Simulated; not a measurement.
# Au(210): decay of the filled-state density into the vacuum and change of the tunnelling current per ångström

## Problem

A tunnelling microscope images the filled states of Au(210) at a sample bias of −0.7 V. The steepness of the current with distance sets how finely the feedback loop can hold the height, and experimenters often convert it into a barrier height for the surface.

Heights are measured from the top atoms, energies E from the Fermi level. The tip is treated as an s-like probe. The work function and the reference decay constant come from a plane-wave density-functional calculation in the local density approximation (LDA).

| quantity | symbol | value | unit | origin |
| --- | --- | --- | --- | --- |
| work function of the upper face | φ | 5.441 | eV | computed [1] |
| sample bias: states between the Fermi level and eV count | V | −0.7 | V | chosen condition |
| middle of the range of heights, 3 to 5 Å over the top atoms, in which the decay is read | z | 4 | Å | chosen condition |
| computed decay constant: half the slope of ln(density) between 3 and 5 Å | κ_ref | 1.283 | 1/Å | computed [1] |

[1] Computed: unnamed code, plane-wave DFT, LDA, built-in PAW; Tersoff-Hamann images.

Constants: ħ^2/2m_0 = 3.81 eV Å².

(a) Which energy in the bias window represents the states that the tip sees?

(b) How fast does their density decay, first for zero parallel momentum and then with all parallel momenta included?

(c) By what factor does the current change when the tip withdraws by one ångström, and what distance makes a factor of ten?

(d) What barrier height would be inferred from the computed decay, and does the computed density behave as it should in a flat vacuum potential?

## Solution

### Decay of a single state

Take the potential outside the surface as flat, at the vacuum level. A state with parallel wavevector k then has a part u(z) that obeys

u″ = (κ² + k²) u, with ħ²κ²/2m₀ = φ − E.

Its density falls as exp(−2z√(κ² + k²)). At the Fermi level and for k = 0,

κ_F = √(2m₀φ)/ħ = √(5.441 eV / 3.81 eV Å²) = 1.195 Å⁻¹.

### The energy that the tip sees

In the Tersoff–Hamann approximation the current follows the density of the sample's states in the bias window, taken at the tip's centre. States higher in the window meet a lower barrier and reach farther. Since dκ/dE = −1/[2(ħ²/2m₀)κ], expanding the exponent −2κz to first order about the Fermi level gives a weight exp(E/E₀), with

E₀ = (ħ²/2m₀) κ_F/z = 3.81 eV Å² × 1.195 Å⁻¹ / 4 Å = 1.138 eV.

Assume a flat density of states between eV = −0.7 eV and zero. The weighted mean energy is

⟨E⟩ = eV − E₀ + eV/[exp(eV/E₀) − 1].

Here eV/E₀ = −0.6151 and its exponential is 0.5406, so that

⟨E⟩ = −0.7 − 1.138 + (−0.7)/(−0.4594) = −0.314 eV.

For E₀ much larger than the window the mean would lie at its centre, −0.35 eV. The weighting moves it only slightly towards the Fermi level.

### Decay constant with and without parallel momentum

At the mean energy and k = 0,

κ = √[(φ − ⟨E⟩)/(ħ²/2m₀)] = √[(5.441 + 0.314)/3.81] = 1.229 Å⁻¹.

Now let all parallel momenta carry equal weight at z = 0. With q² = κ² + k², the sum per unit area is

(1/2π) ∫ q exp(−2qz) dq, from q = κ to ∞,

= (κ/4πz) exp(−2κz) [1 + 1/(2κz)].

The bracket exceeds one by about a tenth and is dropped; keeping it would raise the decay constant by about 0.01 Å⁻¹. The factor 1/z that remains adds 1/z to the logarithmic slope, and half of that to the decay constant:

κ_app = κ + 1/(2z) = 1.229 + 1/(2 × 4) = 1.354 Å⁻¹.

### Change of the current

For a withdrawal of one ångström about the middle height, the current falls by the factor

f = exp(2κ_app × 1 Å) = exp(2 × 1.354) = 15.0.

A factor of ten takes

d₁₀ = ln 10/(2κ_app) = 2.303/(2 × 1.354 Å⁻¹) = 0.850 Å.

### The computed density and its apparent barrier

The full calculation gives the density of the states in the window, averaged over planes parallel to the surface.

Computed planar mean of the density of the window (computed: unnamed code, plane-wave DFT, LDA, built-in PAW; Tersoff-Hamann images):

| height over the top atom (Å) | density (e/Å³) |
| --- | --- |
| 3.000 | 8.939×10⁻⁵ |
| 3.500 | 2.532×10⁻⁵ |
| 4.000 | 7.043×10⁻⁶ |
| 4.500 | 1.937×10⁻⁶ |
| 5.000 | 5.298×10⁻⁷ |

The reference decay constant is half the downward slope of a least-squares line through the logarithms of these five densities. Read as a simple barrier, it means

φ_app = ħ²κ_ref²/2m₀ = 3.81 eV Å² × (1.283 Å⁻¹)² = 6.27 eV.

This is 0.83 eV above the computed work function. The mean energy below the Fermi level accounts for 0.31 eV of the excess. The rest is the net effect of parallel momentum, which steepens the decay, and of any departure from a flat potential.

The table also tests the flat potential. The density falls by a factor of about 3.5 over the first half ångström and by about 3.7 over the last, so the decay steepens with height. In a flat potential this cannot happen. There the averaged density is a sum of decaying exponentials with positive weights; the faster ones die first, and the logarithmic slope can only become gentler. This holds for any distribution over energy and parallel momentum.

| quantity | by hand | reference | unit | hand value less reference |
| --- | --- | --- | --- | --- |
| decay constant, zero parallel momentum | 1.229 | 1.283 (a) | 1/Å | −0.054 (−4.2 %) |
| decay constant with the sum over parallel momenta | 1.354 | 1.283 (a) | 1/Å | +0.071 (+5.5 %) |
| fall of the current for one ångström | 15.0 | 13.0 (a) | – | +2.00 (+15.4 %) |

(a) Full calculation, as in [1].

## What the miss says about Au(210)

The estimate with all parallel momenta decays too fast by 0.071 Å⁻¹, and the exponential turns this into a current factor of 15 where the full calculation has 13.

The steepening in the table points to one cause. A few ångströms out, the exchange-correlation tail still holds the potential below the vacuum level, and it fades with height. By the derivative above, κ falls by about 0.1 Å⁻¹ for each electronvolt by which the barrier is lowered. An LDA tail at densities of this order is roughly half an electronvolt deep at the middle height, which would remove about 0.05 Å⁻¹. The sign is shown by the table; the size is argued.

Two other assumptions have smaller effects:

- **Origin of z.** The plane on which all parallel momenta weigh alike is uncertain by about an ångström. If it lies that much deeper, κ_app drops by about 0.025 Å⁻¹.
- **Flat density of states.** Even if every state sat at the Fermi level, κ would fall only from 1.229 to 1.195 Å⁻¹, less than half the miss.

The reference lies somewhat closer to the zero-momentum value, which might suggest that states near the centre of the surface zone carry the tail. The comparison alone does not establish this, because a lowered potential moves the full sum in the same direction.

The weights of the parallel momenta do matter, however. For the empty states at the opposite bias the full calculation finds nearly the same decay constant, although their lower barrier alone should reduce it by about 0.08 Å⁻¹. The tail of the potential acts on both windows, so it cannot explain this. The states must be weighted differently in the two windows, most likely in parallel momentum, and the effect is about as large as the miss.

The run warned of a rough exchange-correlation potential where the density is thin, which is where the decay is read. The densities nevertheless steepen smoothly from step to step, so there is no sign that the roughness spoils the slope.

At this bias the window lies above gold's d band, in states of mainly sp character. The estimate needs no other detail of gold than its work function, and with all parallel momenta it lies 5.5 % above the computed decay constant. What it lacks is the shape of the surface potential and the true weights of the parallel momenta. At a real surface the image potential fades more slowly than the LDA tail, so the decay of the sample's states should be somewhat gentler still. The tip's own barrier and the field in the gap are absent from both the estimate and the reference, so a measured factor may differ from both.

For the filled states of Au(210) the current therefore changes by a factor of about 13 per ångström in the full calculation, against 15 by the estimate. A barrier height read from that slope should not be taken for the work function.

Measured cost of this study's runs, whether or not they are used above (Au, 10 atoms, cutoff 420 eV), all on 4 threads of Intel Xeon 6975P-C (Granite Rapids), shared host:

| run | level | k-mesh | wall time |
| --- | --- | --- | --- |
| relaxation of atoms | PBE-D3(BJ) | 8×6×1 | 63 s |
| SCF | LDA | 16×14×1 | 1.8 min |
